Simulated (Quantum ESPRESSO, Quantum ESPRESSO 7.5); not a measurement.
**1T-TaSe2, 1 layer: k-mesh convergence**

Wanted: the cheapest sound input for 1T-TaSe2, 1 layer, from a series that sets result against time.

Main program and level: Quantum ESPRESSO 7.5; plane-wave DFT, PBE, SSSP efficiency pseudopotentials.

### 1. Set-up

The cell holds 3 atoms: 2 Se and 1 Ta. Cell: a = 3.470 Å, b = 3.470 Å, c = 20.768 Å, α = 90.0°, β = 90.0°, γ = 120.0°. It derives from TaSe2. Vacuum lies along c.

Coordinates:

```cif
data_structure
_symmetry_space_group_name_H-M 'P 1'
_symmetry_Int_Tables_number 1
_cell_length_a 3.4700
_cell_length_b 3.4700
_cell_length_c 20.7677
_cell_angle_alpha 90.000
_cell_angle_beta 90.000
_cell_angle_gamma 120.000
_cell_volume 216.56
loop_
_atom_site_label
_atom_site_type_symbol
_atom_site_fract_x
_atom_site_fract_y
_atom_site_fract_z
_atom_site_occupancy
Se1 Se 0.66667 0.33333 0.90929 1
Ta2 Ta 0.00000 0.00000 0.00000 1
Se3 Se 0.33333 0.66667 0.09071 1
```

### 2. Self-consistent run: 21×21×1 points

The first run is the reference of the series.

c0.in

```
&control
  prefix = 'c0'
  outdir = './out'
  pseudo_dir = './pseudo'
  calculation = 'scf'
  tprnfor = .true.
/
&system
  ibrav = 0
  nat = 3
  ntyp = 2
  ecutwfc = 45
  ecutrho = 360
  occupations = 'smearing'
  smearing = 'fd'
  degauss = 0.004
  assume_isolated = 'esm'
  esm_bc = 'bc1'
  nspin = 2
  starting_magnetization(2) = 0.17
/
&electrons
  conv_thr = 1e-07
  mixing_beta = 0.4
  electron_maxstep = 120
  mixing_mode = 'local-TF'
/
ATOMIC_SPECIES
  Se  78.9710  Se_pbe_v1.uspp.F.UPF
  Ta  180.9479  Ta_pbe_v1.uspp.F.UPF
CELL_PARAMETERS angstrom
  3.47000000000000 0.00000000000000 0.00000000000000
  -1.73500000000000 3.00510815113200 0.00000000000000
  0.00000000000000 0.00000000000000 20.76768717738969
ATOMIC_POSITIONS crystal
  Se  0.666666666667 0.333333333333 -0.090710321886
  Ta  0.000000000000 0.000000000000 0.000000000000
  Se  0.333333333333 0.666666666667 0.090710321886
K_POINTS automatic
  21 21 1 0 0 0
```

Run with:

```sh
> OMP_NUM_THREADS=1 mpirun -n 4 pw.x -nk 4 -in c0.in > c0.out
```

Log:

```text
Program PWSCF v.7.5 starts
[citation notice left out]

     Parallel version (MPI & OpenMP), running on       4 processor cores
     Number of MPI processes:                 4
     Threads/MPI process:                     1

     MPI processes distributed on     1 nodes
[...]
Current dimensions of program PWSCF are:
     Max number of different atomic species (ntypx) = 10
     Max number of k-points (npk) =  40000
     Max angular momentum in pseudopotentials (lmaxx) =  4
     Message from routine setup:
     using ibrav=0 with symmetry is DISCOURAGED, use correct ibrav instead

     K-points division:     npool     =       4
     Subspace diagonalization in iterative solution of the eigenvalue problem:
     a serial algorithm will be used

     G-vector sticks info
     --------------------
     sticks:   dense  smooth     PW     G-vecs:    dense   smooth      PW
     Sum        1069     535    163               168669    59285    9877

     Using Slab Decomposition

     bravais-lattice index     =            0
     lattice parameter (alat)  =       6.5573  a.u.
     unit-cell volume          =    1461.4175 (a.u.)^3
     number of atoms/cell      =            3
     number of atomic types    =            2
     number of electrons       =        25.00
     number of Kohn-Sham states=           17
     kinetic-energy cutoff     =      45.0000  Ry
     charge density cutoff     =     360.0000  Ry
     scf convergence threshold =      1.0E-07
     mixing beta               =       0.4000
     number of iterations used =            8  local-TF  mixing
     Exchange-correlation= SLA  PW   PBE  PBE
                           (   1   4   3   4   0   0   0)

     Effective Screening Medium Method
     =================================
     Boundary Conditions: Vacuum-Slab-Vacuum
     total charge in unit cell        =   0.0000
     grid points for fit at edges     =        4

     celldm(1)=   6.557350  celldm(2)=   0.000000  celldm(3)=   0.000000
     celldm(4)=   0.000000  celldm(5)=   0.000000  celldm(6)=   0.000000

     crystal axes: (cart. coord. in units of alat)
               a(1) = (   1.000000   0.000000   0.000000 )
               a(2) = (  -0.500000   0.866025   0.000000 )
               a(3) = (   0.000000   0.000000   5.984924 )

     reciprocal axes: (cart. coord. in units 2 pi/alat)
               b(1) = (  1.000000  0.577350 -0.000000 )
               b(2) = (  0.000000  1.154701  0.000000 )
               b(3) = (  0.000000 -0.000000  0.167086 )

     PseudoPot. # 1 for Se read from file:
     ./pseudo/Se_pbe_v1.uspp.F.UPF
     Pseudo is Ultrasoft + core correction, Zval =  6.0
     Generated by new atomic code, or converted to UPF format
     Using radial grid of  877 points,  6 beta functions with:
                l(1) =   0
                l(2) =   0
                l(3) =   1
                l(4) =   1
                l(5) =   2
                l(6) =   2
     Q(r) pseudized with  8 coefficients,  rinner =    1.300   1.300   1.300
                                                       1.300   1.300

     PseudoPot. # 2 for Ta read from file:
     ./pseudo/Ta_pbe_v1.uspp.F.UPF
     Pseudo is Ultrasoft + core correction, Zval = 13.0
     Generated by new atomic code, or converted to UPF format
     Using radial grid of  921 points,  7 beta functions with:
                l(1) =   0
                l(2) =   0
                l(3) =   1
                l(4) =   1
                l(5) =   2
                l(6) =   2
                l(7) =   3
     Q(r) pseudized with  6 coefficients,  rinner =    1.300   1.300   1.300
                                                       1.300   1.300   1.300
                                                       1.300

     atomic species   valence    mass     pseudopotential
     Se                6.00    78.97100     Se( 1.00)
     Ta               13.00   180.94790     Ta( 1.00)

     Starting magnetic structure
     atomic species   magnetization
     Se              0.000
     Ta              0.170

     12 Sym. Ops., with inversion, found

   Cartesian axes

     site n.     atom                  positions (alat units)
         1        Se     tau(   1) = (   0.5000000   0.2886751  -0.5428944  )
         2        Ta     tau(   2) = (   0.0000000   0.0000000   0.0000000  )
         3        Se     tau(   3) = (  -0.0000000   0.5773503   0.5428944  )

     number of k points=    48  Fermi-Dirac smearing, width (Ry)=  0.0040
                       cart. coord. in units 2pi/alat
        k(    1) = (   0.0000000   0.0000000   0.0000000), wk =   0.0022676
        k(    2) = (   0.0000000   0.0549857   0.0000000), wk =   0.0136054
        k(    3) = (   0.0000000   0.1099715   0.0000000), wk =   0.0136054
        k(    4) = (   0.0000000   0.1649572   0.0000000), wk =   0.0136054
        k(    5) = (   0.0000000   0.2199430   0.0000000), wk =   0.0136054
        k(    6) = (   0.0000000   0.2749287   0.0000000), wk =   0.0136054
        k(    7) = (   0.0000000   0.3299144   0.0000000), wk =   0.0136054
        k(    8) = (   0.0000000   0.3849002   0.0000000), wk =   0.0136054
        k(    9) = (   0.0000000   0.4398859   0.0000000), wk =   0.0136054
        k(   10) = (   0.0000000   0.4948717   0.0000000), wk =   0.0136054
[...]
k(   48) = (   0.3333333   0.5773503   0.0000000), wk =   0.0045351

     Dense  grid:   168669 G-vectors     FFT dimensions: (  40,  40, 240)

     Smooth grid:    59285 G-vectors     FFT dimensions: (  30,  30, 180)

     Estimated max dynamical RAM per process >     460.14 MB

     Estimated total dynamical RAM >       1.56 GB
     Generating pointlists ...
     new r_m :   0.3269 (alat units)  2.1437 (a.u.) for type    1
     new r_m :   0.3269 (alat units)  2.1437 (a.u.) for type    2

     Initial potential from superposition of free atoms

     starting charge      24.9987, renormalised to      25.0000

     negative rho (up, down):  5.611E-02 3.975E-02
     Starting wfcs are   21 randomized atomic wfcs

     total cpu time spent up to now is        3.1 secs

     per-process dynamical memory:   162.8 Mb

     Self-consistent Calculation

     iteration #  1     ecut=    45.00 Ry     beta= 0.40
     Davidson diagonalization with overlap
     ethr =  1.00E-02,  avg # of iterations =  1.5

     Threshold (ethr) on eigenvalues was too large:
     Diagonalizing with lowered threshold

     Davidson diagonalization with overlap
     ethr =  7.98E-04,  avg # of iterations =  4.7

     negative rho (up, down):  5.315E-02 4.306E-02

[...]
total energy              =    -229.21858395 Ry
     estimated scf accuracy    <       0.00630784 Ry

     total magnetization       =     0.09 Bohr mag/cell
     absolute magnetization    =     0.15 Bohr mag/cell

     iteration #  8     ecut=    45.00 Ry     beta= 0.40
[...]
negative rho (up, down):  5.001E-02 5.010E-02

[...]
total energy              =    -229.22037989 Ry
     estimated scf accuracy    <       0.00161389 Ry

     total magnetization       =     0.08 Bohr mag/cell
     absolute magnetization    =     0.13 Bohr mag/cell

     iteration #  9     ecut=    45.00 Ry     beta= 0.40
[...]
c_bands:  1 eigenvalues not converged
     c_bands:  1 eigenvalues not converged
[...]
negative rho (up, down):  5.014E-02 5.043E-02

[...]
total energy              =    -229.22095131 Ry
     estimated scf accuracy    <       0.00132563 Ry

     total magnetization       =     0.11 Bohr mag/cell
     absolute magnetization    =     0.15 Bohr mag/cell

     iteration # 10     ecut=    45.00 Ry     beta= 0.40
[...]
negative rho (up, down):  5.027E-02 5.038E-02

[...]
total energy              =    -229.22104870 Ry
     estimated scf accuracy    <       0.00075776 Ry

     total magnetization       =     0.07 Bohr mag/cell
     absolute magnetization    =     0.10 Bohr mag/cell

     iteration # 11     ecut=    45.00 Ry     beta= 0.40
[...]
c_bands:  1 eigenvalues not converged
[...]
negative rho (up, down):  5.004E-02 5.032E-02

[...]
total energy              =    -229.22110987 Ry
     estimated scf accuracy    <       0.00050945 Ry

     total magnetization       =     0.04 Bohr mag/cell
     absolute magnetization    =     0.06 Bohr mag/cell

     iteration # 12     ecut=    45.00 Ry     beta= 0.40
[...]
negative rho (up, down):  5.012E-02 5.037E-02

[...]
total energy              =    -229.22105574 Ry
     estimated scf accuracy    <       0.00017338 Ry

     total magnetization       =     0.04 Bohr mag/cell
     absolute magnetization    =     0.06 Bohr mag/cell

     iteration # 13     ecut=    45.00 Ry     beta= 0.40
[...]
negative rho (up, down):  5.016E-02 5.019E-02

[...]
total energy              =    -229.22102717 Ry
     estimated scf accuracy    <       0.00015037 Ry

     total magnetization       =     0.01 Bohr mag/cell
     absolute magnetization    =     0.02 Bohr mag/cell

     iteration # 14     ecut=    45.00 Ry     beta= 0.40
[...]
negative rho (up, down):  5.024E-02 5.021E-02

[...]
total energy              =    -229.22099745 Ry
     estimated scf accuracy    <       0.00007064 Ry

     total magnetization       =     0.00 Bohr mag/cell
     absolute magnetization    =     0.01 Bohr mag/cell

     iteration # 15     ecut=    45.00 Ry     beta= 0.40
[...]
negative rho (up, down):  5.024E-02 5.024E-02

[...]
total energy              =    -229.22103071 Ry
     estimated scf accuracy    <       0.00002705 Ry

     total magnetization       =    -0.01 Bohr mag/cell
     absolute magnetization    =     0.01 Bohr mag/cell

     iteration # 16     ecut=    45.00 Ry     beta= 0.40
[...]
negative rho (up, down):  5.027E-02 5.022E-02

[...]
total energy              =    -229.22099648 Ry
     estimated scf accuracy    <       0.00001869 Ry

     total magnetization       =    -0.00 Bohr mag/cell
     absolute magnetization    =     0.00 Bohr mag/cell

     iteration # 17     ecut=    45.00 Ry     beta= 0.40
[...]
negative rho (up, down):  5.025E-02 5.024E-02

[...]
total energy              =    -229.22099241 Ry
     estimated scf accuracy    <       0.00000278 Ry

     total magnetization       =     0.00 Bohr mag/cell
     absolute magnetization    =     0.01 Bohr mag/cell

     iteration # 18     ecut=    45.00 Ry     beta= 0.40
[...]
negative rho (up, down):  5.025E-02 5.025E-02

[...]
total energy              =    -229.22099360 Ry
     estimated scf accuracy    <       0.00000173 Ry

     total magnetization       =     0.00 Bohr mag/cell
     absolute magnetization    =     0.01 Bohr mag/cell

     iteration # 19     ecut=    45.00 Ry     beta= 0.40
[...]
negative rho (up, down):  5.025E-02 5.025E-02

     Magnetic moment per site  (integrated on atomic sphere of radius R)
     atom   1 (R=0.327)  charge=  4.3156  magn= -0.0001
     atom   2 (R=0.327)  charge= 10.1314  magn=  0.0012
     atom   3 (R=0.327)  charge=  4.3156  magn= -0.0001

[...]
End of self-consistent calculation

 ------ SPIN UP ------------

          k = 0.0000 0.0000 0.0000 (  7349 PWs)   bands (ev):

   -73.7419 -40.0853 -40.0853 -40.0382 -18.7201 -18.0659 -10.5376  -7.4029
    -6.6958  -6.6958  -5.1272  -4.3780  -4.3780  -4.1895  -4.1894  -1.4952
    -1.4951

          k = 0.0000 0.0550 0.0000 (  7365 PWs)   bands (ev):

   -73.7418 -40.0892 -40.0862 -40.0376 -18.6936 -18.0515 -10.4971  -7.4886
    -6.6833  -6.6659  -5.1778  -4.6962  -4.6220  -4.0342  -3.9625  -1.6316
    -1.4994

          k = 0.0000 0.1100 0.0000 (  7374 PWs)   bands (ev):

   -73.7413 -40.1003 -40.0889 -40.0356 -18.6152 -18.0090 -10.3779  -7.6935
    -6.6517  -6.6297  -5.5737  -4.9318  -4.9197  -3.9599  -3.6994  -1.9113
    -1.5041

          k = 0.0000 0.1650 0.0000 (  7382 PWs)   bands (ev):

   -73.7406 -40.1176 -40.0930 -40.0326 -18.4888 -17.9405 -10.1875  -7.9485
    -6.6749  -6.6188  -6.2405  -5.2110  -4.9639  -3.9516  -3.4816  -2.1317
    -1.4933

          k = 0.0000 0.2199 0.0000 (  7386 PWs)   bands (ev):

   -73.7398 -40.1395 -40.0983 -40.0288 -18.3210 -17.8495  -9.9421  -8.2134
    -7.1057  -6.6467  -6.6137  -5.4283  -5.0601  -3.9159  -3.3050  -2.1868
    -1.4570

          k = 0.0000 0.2749 0.0000 (  7412 PWs)   bands (ev):

   -73.7388 -40.1642 -40.1043 -40.0244 -18.1223 -17.7407  -9.6772  -8.4609
    -7.7864  -6.8386  -6.6627  -5.5639  -5.2462  -3.7751  -3.1442  -2.0680
    -1.4018

[...]
the Fermi energy is    -4.8615 ev

!    total energy              =    -229.22099384 Ry
     estimated scf accuracy    <       0.00000005 Ry
     smearing contrib. (-TS)   =      -0.00174455 Ry
     internal energy E=F+TS    =    -229.21924929 Ry

     The total energy is F=E-TS. E is the sum of the following terms:
     one-electron contribution =     615.30602532 Ry
     hartree contribution      =    -311.74946023 Ry
     xc contribution           =    -101.37382751 Ry
     ewald contribution        =    -431.40198687 Ry

     total magnetization       =     0.00 Bohr mag/cell
     absolute magnetization    =     0.00 Bohr mag/cell

     convergence has been achieved in  19 iterations

     negative rho (up, down):  5.025E-02 5.025E-02

     Forces acting on atoms (cartesian axes, Ry/au):

     atom    1 type  1   force =     0.00000000    0.00000000    0.08840099
     atom    2 type  2   force =     0.00000000    0.00000000    0.00000000
     atom    3 type  1   force =     0.00000000   -0.00000000   -0.08840099

     Total force =     0.125018     Total SCF correction =     0.000525

[...]
=------------------------------------------------------------------------------=
   JOB DONE.
=------------------------------------------------------------------------------=
[...]
```

The job ended after 2.3 min (4 MPI ranks of Arm Neoverse V2, shared host; peak memory 1.5 GiB; 9.2 min of CPU time).

Numbers from this step:

| Item | Value |
| --- | --- |
| free energy | -3118.7105 eV |
| energy at zero smearing | -3118.6986 eV |
| Fermi energy | -4.862 eV |
| site moments | -1.00e-4, 0.0012, -1.00e-4 μB |
| vacuum line at the lower end of the cell, over the Fermi level | 4.862 eV |
| vacuum line at the upper end of the cell, over the Fermi level | 4.861 eV |

Electrostatic potential energy of an electron; zero at the Fermi level. Potential energy, planar mean against z:

```
z (Å)  potential energy, planar mean (eV)
-10.0                                4.86
 -9.5                                4.86
 -9.0                                4.86
 -8.5                                4.86
 -8.0                                4.86
 -7.5                                4.86
 -7.0                                4.86
 -6.5                                4.86
 -6.0                                4.86
 -5.5                                4.86
 -5.0                                4.86
 -4.5                                4.84
 -4.0                                4.78
 -3.5                                4.49
 -3.0                                3.17
 -2.5                               -2.70
 -2.0                               -13.4
 -1.5                               -9.18
 -1.0                               -2.76
 -0.5                               -5.55
  0.0                               -6.40
  0.5                               -5.55
  1.0                               -2.76
  1.5                               -9.18
  2.0                               -13.4
  2.5                               -2.70
  3.0                                3.17
  3.5                                4.49
  4.0                                4.78
  4.5                                4.84
  5.0                                4.86
  5.5                                4.86
  6.0                                4.86
  6.5                                4.86
  7.0                                4.86
  7.5                                4.86
  8.0                                4.86
  8.5                                4.86
  9.0                                4.86
  9.5                                4.86
 10.0                                4.86
```

The program's own clock; routines nest. Time by routine:

| routine | wall time (s) | calls |
| --- | --- | --- |
| PWSCF | 137.5 | 1 |
| electrons | 133.1 | 1 |
| c_bands | 88.59 | 20 |
| cegterg | 73.99 | 480 |
| h_psi | 59.39 | 2762 |
| fftw | 53.11 | 55052 |
| vloc_psi | 50.23 | 2762 |
| sum_band | 24.57 | 20 |
| newd | 7.83 | 20 |
| mix_rho | 6.64 | 20 |
| calbec | 6.11 | 3338 |
| v_of_rho | 5.74 | 20 |
| add_vuspsi | 4.51 | 2762 |
| h_psi:calbec | 4.45 | 2762 |

The vacuum levels are read from the outermost 0.7 Å of the cell on either side.

The run needed 19 iterations to bring the estimated error under 1e-07 Ry; the largest force on any atom, held or free, is 2.27 eV/Å, so this geometry is far from relaxed and its levels are not those of the real material. The starting moments died out.

Inside the slab this potential holds the local part of the pseudopotentials, which can be repulsive at the nuclei; only its value in the vacuum has a meaning of its own.

(Part 1 of 3 ends here.)

[Logs are printed without paths, hosts, clocks, repeated set-up lines and the standing remarks that a program may print on its own settings, such as how far it seeks lower states.]

[Hosts, paths, dates, database ids (printed as entryN), source tags and the programs' standing remarks are cut or masked in the printed files.]

[Maps of the electrostatic potential energy from the unnamed code leave out the sawtooth potential of an applied field or a dipole correction, so their vacuum need not be flat; planar profiles and work functions include it.]
